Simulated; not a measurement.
# Simulated STM of bismuthene, 3 layers, AB, part 3 of 3

Wanted: filled- and empty-state images of bismuthene, 3 layers, AB.

Plane-wave DFT, LDA, built-in PAW (the session's first sound run).

So far. Step 2 (Relaxing the slab): The lattice constant a goes from 4.340 to 4.351 Å.

**3. Band densities for the images (continued)**

Level of this step: plane-wave DFT, LDA, built-in PAW; Tersoff-Hamann images.

Band density in the ca plane at fractional y = 0.333, with atoms of Bi within 0.2 Å of it.

Ten steps, logarithmic in the rise over the least value, from '0' (0.000 Å⁻³) to '9' (0.051 Å⁻³), each cell a mean:
```
99998766556788899987655788888887665432211111
98998765456788888999757899878876554322111111
78789765445678778799767996877776543322111111
89889765445678789689867980886776543222111111
78799765445678878799767997777776543322111111
98998765556788988999756899888877654322111111
99988766566788889987655788888887665432211111
78887777667788887765444556678888776432211111
66777777777888776654433344567888876543211111
67777777777888776654433344577888876543211111
78887776667788888776544566778888765432211111
```
Columns run along c (16.0 Å, from fractional 0.30 to 0.87 of the cell), rows up along a (4.4 Å). Atoms in or near the plane, at fractional coordinates: Bi at (0.31, 0.67), Bi at (0.51, 0.67), Bi at (0.64, 0.67).

Band density in the ca plane at fractional y = 0.333, with atoms of Bi within 0.2 Å of it.

Values in units of 1e-2 Å⁻³, 6 rows by 16 columns, each cell a mean:
```
7.7 7.7 2.8 1.6 4.5 7.6 7.9 3.4 5.4 7.9 7.3 3.5 1.1 0.2 0.0 0.0
5.5 6.6 2.3 0.9 3.8 5.5 5.9 6.2 8.4 5.5 4.6 2.3 0.5 0.1 0.0 0.0
5.3 7.2 2.3 1.0 3.9 5.6 6.6 5.7 8.2 5.6 5.3 2.5 0.6 0.1 0.0 0.0
7.6 7.2 3.2 2.1 4.6 7.5 6.9 2.5 3.9 7.6 7.4 4.2 1.5 0.2 0.0 0.0
3.3 5.0 4.6 3.9 5.2 4.3 2.3 0.8 1.0 3.2 5.8 6.0 2.6 0.4 0.0 0.0
4.0 5.4 4.3 3.5 5.1 4.9 3.0 1.0 1.4 3.9 6.1 5.6 2.3 0.4 0.0 0.0
```
Columns run along c (16.0 Å, from fractional 0.30 to 0.87 of the cell), rows up along a (4.4 Å). Atoms in or near the plane, at fractional coordinates: Bi at (0.31, 0.67), Bi at (0.51, 0.67), Bi at (0.64, 0.67).

By hand: a state at energy E under a flat barrier decays with κ = 0.512 √(barrier in eV) Å⁻¹. For the window at +1 V the mean barrier is 4.04 − (+0.50) = 3.54 eV, so κ = 0.96 Å⁻¹ for states at the zone centre; the fit gives 0.99 Å⁻¹. It is larger, as for states with momentum along the surface, which decay faster.

Over the biases and setpoints the corrugation runs from 0.091 to 0.78 Å.

**4. A changed input**

A run with a changed input: it repeats the earlier run that gave the images with kpoints.mp_grid.grid from [18, 18, 1] to [4, 4, 1]; its output block differs too.

The input, input.yaml:

```yaml
crystal:
  lattice:
    - [4.3507250656, 0.0, 0.0]
    - [-2.1753625328, 3.7678384317, 0.0]
    - [0.0, 0.0, 27.8350346957]
  atoms:
    - { symbol: Bi, position: [0.6666666667, 0.3333333333, 0.3053705552] }
    - { symbol: Bi, position: [0.3333333333, 0.6666666667, 0.3644873314] }
    - { symbol: Bi, position: [0.0, 0.0, 0.4506063781] }
    - { symbol: Bi, position: [0.6666666667, 0.3333333333, 0.5099376461] }
    - { symbol: Bi, position: [0.6666666667, 0.3333333333, 0.6353920534] }
    - { symbol: Bi, position: [0.3333333333, 0.6666666667, 0.6946294448] }
kpoints:
  mp_grid: { grid: [4, 4, 1] }
hamiltonian:
  xc: lda
scf:
  occupations: { method: fermi_dirac, width: 0.05 }
  convergence: { dr2_threshold: 1.0e-09 }
  n_extra_bands: 13
efield:
  axis: 3
  dipole_correction: true
  ramp_position: 0.97
  ramp_width: 0.06
output:
  band_densities: [{ e_range: [-1.5, 0] }, { e_range: [0, 1.5] }]
  write_potential: true
  write_density: true
  volumetric_format: npy
```

Command:

```
> dft run input.yaml --threads 2 --pin off --max-ram 3072MiB --backend cpu --events-out ev --progress --plain --runs-dir out
```

Numbers of over 12 decimals in the logs are rounded to 6 here.

The program printed:

```text
[...]
Crystal: 6 atoms, lattice volume = 456.295 Å³
Basis set: ecut = 420 eV, 8979 PW (Γ)
Bands: 58, of which v1, the nominal top of the filled ones, is band 45 counted from 1 (44 counted from 0)
Symmetry: 6 space group operations
[...]
k-points: 4 of 16 (time reversal used)
[...]
SCF iter   1: F=—  HF=-72514.083290 eV  |F-HF|=—  |Δ(HF+E_count)|=         —  Δρ=2.38e-3  dr2=1.24e-1  ethr=1.77e-3  p=-0.007 e·Å  D=-2.66e-3 V/Å  ΔV_dip=0.07 eV  dr2_dipole=1.21e-3  V_vac-E_F(+/−)=4.66/4.59 eV  ⟨swp⟩=8.2  Hψ=1043  notcnv=0  defer=4
[...]
SCF iter  10: F=-72514.073005 eV  HF=-72514.073005 eV  |F-HF|=1.60e-10  |Δ(HF+E_count)|=  9.90e-10  Δρ=2.55e-7  dr2=4.93e-10  ethr=1.11e-12  p=0.011 e·Å  D=4.18e-3 V/Å  ΔV_dip=-0.12 eV  dr2_dipole=1.93e-11  V_vac-E_F(+/−)=4.35/4.47 eV  ⟨swp⟩=13.2  Hψ=1016  notcnv=0
SCF 1 converged in 10 iterations: F = -72514.073005 eV  dr2 = 4.93e-10
[...]
SCF converged after 10 iterations
Free energy (F): -72514.073005 eV
[...]
Internal energy: -72514.061485 eV  (E = F + TS)
E sigma→0 (E₀):  -72514.067245 eV
Entropy (-TS):   -0.011520 eV (-1.920 meV/atom)
Fermi energy:    1.933455 eV
Dipole field:    D = 0.004176 V/Å  (p = 0.010530 e·Å, saw-weighted, corrected)
Work function:   Φ+ = 4.3498 eV   Φ− = 4.4661 eV
[...]
--- Band table (eV) ---
  k-point 0: bands = [... 41 lower, 1.6419, 1.7837, 1.7837, 1.8594, 1.9669, 3.3554, 3.7155, 3.7155, ... 9 higher]
  k-point 1: bands = [... 41 lower, 0.8327, 0.8794, 1.0936, 1.6967, 2.5273, 2.9893, 4.0013, 4.1822, ... 9 higher]
  k-point 2: bands = [... 41 lower, 0.2718, 0.2873, 0.5716, 0.8420, 2.5632, 2.9972, 3.7566, 4.1449, ... 9 higher]
  k-point 3: bands = [... 41 lower, -0.0900, 0.1217, 0.6891, 0.9637, 3.2967, 3.4949, 3.5145, 4.0842, ... 9 higher]
--- Band densities, each state counted as filled ---
  window                                       electrons  max residual (eV)  cut levels
  e_range: [-1.5, 0]                            6.250000             3.8e-6           0
  e_range: [0, 1.5]                             3.250000             2.9e-4           0
```

It took 7.6 s on 2 threads of AMD EPYC 7R43, shared host; peak memory 0.65 GiB; 13 s of CPU time.

```
                                    quantity  this run  earlier run  difference
               dipole along the normal (e·Å)   0.01053     0.005736      0.0048
              decay constant at -1.5 V (Å⁻¹)     1.152        1.099       0.053
corrugation at -1.5 V, setpoint from 3 Å (Å)    0.7665       0.6983       0.068
              decay constant at +1.5 V (Å⁻¹)    0.9864       0.9516       0.035
corrugation at +1.5 V, setpoint from 3 Å (Å)    0.4476       0.3648       0.083
```

What moves beyond 0.01 in its unit (for the dipole 0.5 % and 5e-5 e·Å, for corrugations under 0.1 Å a tenth of their size): dipole along the normal (+0.00479 e·Å), corrugation at +1.5 V, setpoint from 3 Å (+0.0828 Å), corrugation at -1.5 V, setpoint from 3 Å (+0.0682 Å), decay constant at -1.5 V (+0.0533 Å⁻¹) and decay constant at +1.5 V (+0.0348 Å⁻¹).

The change shows in the results, which are not taken further.

**5. The same run with other settings**

Another changed input: it repeats the earlier run that gave the images with efield.ramp_width from 0.06 to 0.15, efield.dipole_correction from true to false and efield.amplitude to 0.1; its output block differs too.

input.yaml: that of step 4 with these lines changed.

```diff
@@ -13,3 +13,3 @@
 kpoints:
-  mp_grid: { grid: [4, 4, 1] }
+  mp_grid: { grid: [18, 18, 1] }
 hamiltonian:
@@ -22,5 +22,6 @@
   axis: 3
-  dipole_correction: true
+  dipole_correction: false
   ramp_position: 0.97
-  ramp_width: 0.06
+  ramp_width: 0.15
+  amplitude: 0.1
 output:
```

The program printed:

```text
[...]
Crystal: 6 atoms, lattice volume = 456.295 Å³
Basis set: ecut = 420 eV, 8979 PW (Γ)
Bands: 58, of which v1, the nominal top of the filled ones, is band 45 counted from 1 (44 counted from 0)
Symmetry: 6 space group operations
[...]
k-points: 37 of 324 (time reversal used)
[...]
SCF iter   1: F=—  HF=-72514.327124 eV  |F-HF|=—  |Δ(HF+E_count)|=         —  Δρ=4.07e-3  dr2=2.19e0  ethr=1.77e-3  p=-0.015 e·Å  V_vac-E_F(+/−)=5.62/3.28 eV  ⟨swp⟩=9.0  Hψ=9934  notcnv=0  defer=45
[...]
SCF iter  10: F=-72514.178335 eV  HF=-72514.178335 eV  |F-HF|=8.73e-11  |Δ(HF+E_count)|=   3.77e-9  Δρ=3.58e-7  dr2=9.22e-10  ethr=1.11e-12  p=0.255 e·Å  V_vac-E_F(+/−)=5.18/3.36 eV  ⟨swp⟩=15.9  Hψ=9401  notcnv=0
WARN: efield: at this solve's end the planar-averaged density reaches 3.89e-5 e/Å³ inside the ramp window [0.9341, 0.1559] (bound 1e-5 e/Å³); the window's nearer edge stands 4.16 Å from this solve's nearest atom along the axis. Its free energy, forces, stress, dipole, levels and responses can be off, and this figure does not tell by how much. A short vacuum, a low `basis.ecutwfc` or `basis.ecutrho_ratio` and negative occupations (`scf.occupations.method`) can put density there. See the manual's quickstart, § The vacuum guard
SCF 1 converged in 10 iterations: F = -72514.178335 eV  dr2 = 9.22e-10
[...]
SCF converged after 10 iterations
Free energy (F): -72514.178335 eV
[...]
Internal energy: -72514.168731 eV  (E = F + TS)
E sigma→0 (E₀):  -72514.173533 eV
Entropy (-TS):   -0.009604 eV (-1.601 meV/atom)
Fermi energy:    2.165125 eV
Dipole field:    D = 0.101247 V/Å  (p = 0.255308 e·Å, saw-weighted)
Work function:   not extracted (applied field tilts the vacuum); planar V_es + V_field profile in the machine report
[...]
Vacuum region:   at the solve's end the planar-averaged density reaches 3.89e-5 e/Å³ inside the ramp window [0.9341, 0.1559] (bound 1e-5 e/Å³)
[...]
--- Band table (eV; the first three rows and the last of 37) ---
  k-point 0: bands = [... 41 lower, 1.4600, 1.6078, 1.6078, 1.6788, 1.8303, 3.2002, 3.5543, 3.5543, ... 9 higher]
  k-point 1: bands = [... 41 lower, 1.4041, 1.4504, 1.5631, 2.0866, 2.3033, 3.0568, 3.4281, 3.6126, ... 9 higher]
  k-point 2: bands = [... 41 lower, 1.2387, 1.4346, 1.4957, 2.1026, 2.5989, 3.0895, 3.6094, 3.7524, ... 9 higher]
  k-point 36: bands = [... 41 lower, -0.3744, -0.2265, -0.1084, 0.5965, 2.8526, 3.1018, 3.5061, 3.8213, ... 9 higher]
--- Band densities, each state counted as filled ---
  window                                       electrons  max residual (eV)  cut levels
  e_range: [-1.5, 0]                            3.888889             4.7e-6           0
  e_range: [0, 1.5]                             5.703704             4.9e-4           0
```

It took 74 s on 2 threads; peak memory 1.3 GiB.

```
                                    quantity  this run  earlier run  difference
               dipole along the normal (e·Å)    0.2553     0.005736        0.25
              decay constant at -1.5 V (Å⁻¹)     1.183        1.099       0.085
corrugation at -1.5 V, setpoint from 3 Å (Å)    0.6843       0.6983      -0.014
              decay constant at +1.5 V (Å⁻¹)     1.041       0.9516       0.090
corrugation at +1.5 V, setpoint from 3 Å (Å)    0.3609       0.3648     -0.0039
```

The applied field differs between the two, so the dipoles differ in any case.

With the dipole correction off, the periodic images add a field of their own to the typed one.

Besides the dipole, what moves beyond 0.01 in its unit (for the dipole 0.5 % and 5e-5 e·Å, for corrugations under 0.1 Å a tenth of their size): decay constant at +1.5 V (+0.0896 Å⁻¹), decay constant at -1.5 V (+0.0846 Å⁻¹) and corrugation at -1.5 V, setpoint from 3 Å (-0.014 Å).

With the ramp this near the atoms the program warns of density in it; these numbers are not the system's.

**6. Summary of results**

```json
{"work function": "4.04 eV", "filled states, sample bias -1 V, setpoint the mean density at 3 Å": "corrugation 0.78 Å, highest over Bi", "filled states, sample bias -1 V, setpoint the mean density at 5 Å": "corrugation 0.15 Å, highest over Bi", "filled states, sample bias -1.5 V, setpoint the mean density at 3 Å": "corrugation 0.70 Å, highest over Bi", "filled states, sample bias -1.5 V, setpoint the mean density at 5 Å": "corrugation 0.16 Å, highest over Bi", "filled states, sample bias -2.5 V, setpoint the mean density at 3 Å": "corrugation 0.70 Å, highest over Bi", "filled states, sample bias -2.5 V, setpoint the mean density at 5 Å": "corrugation 0.19 Å, highest over Bi", "empty states, sample bias +1 V, setpoint the mean density at 3 Å": "corrugation 0.43 Å, highest over Bi", "empty states, sample bias +1 V, setpoint the mean density at 5 Å": "corrugation 0.12 Å, highest over Bi", "empty states, sample bias +1.5 V, setpoint the mean density at 3 Å": "corrugation 0.36 Å, highest over Bi", "empty states, sample bias +1.5 V, setpoint the mean density at 5 Å": "corrugation 0.091 Å, highest over Bi", "empty states, sample bias +2.5 V, setpoint the mean density at 3 Å": "corrugation 0.43 Å, highest over Bi", "empty states, sample bias +2.5 V, setpoint the mean density at 5 Å": "corrugation 0.16 Å, highest over Bi"}
```

**Reading.** The bright spots lie over Bi in the filled states and over Bi in the empty states, with corrugations from 0.091 to 0.78 Å. Between 3 and 5 Å the density falls as exp(−2κz) with κ from 0.91 to 1.18 Å⁻¹, so the current drops by a factor of 6.1 to 11 per ångström. The Tersoff-Hamann model takes an s-wave tip and leaves out forces between tip and sample. Spin-orbit coupling is left out, which matters for the bands of elements this heavy.

[Logs are printed without paths, hosts, clocks, repeated set-up lines and the standing remarks that a program may print on its own settings, such as how far it seeks lower states.]

[Hosts, paths, dates, database ids (printed as entryN), source tags and the programs' standing remarks are cut or masked in the printed files.]
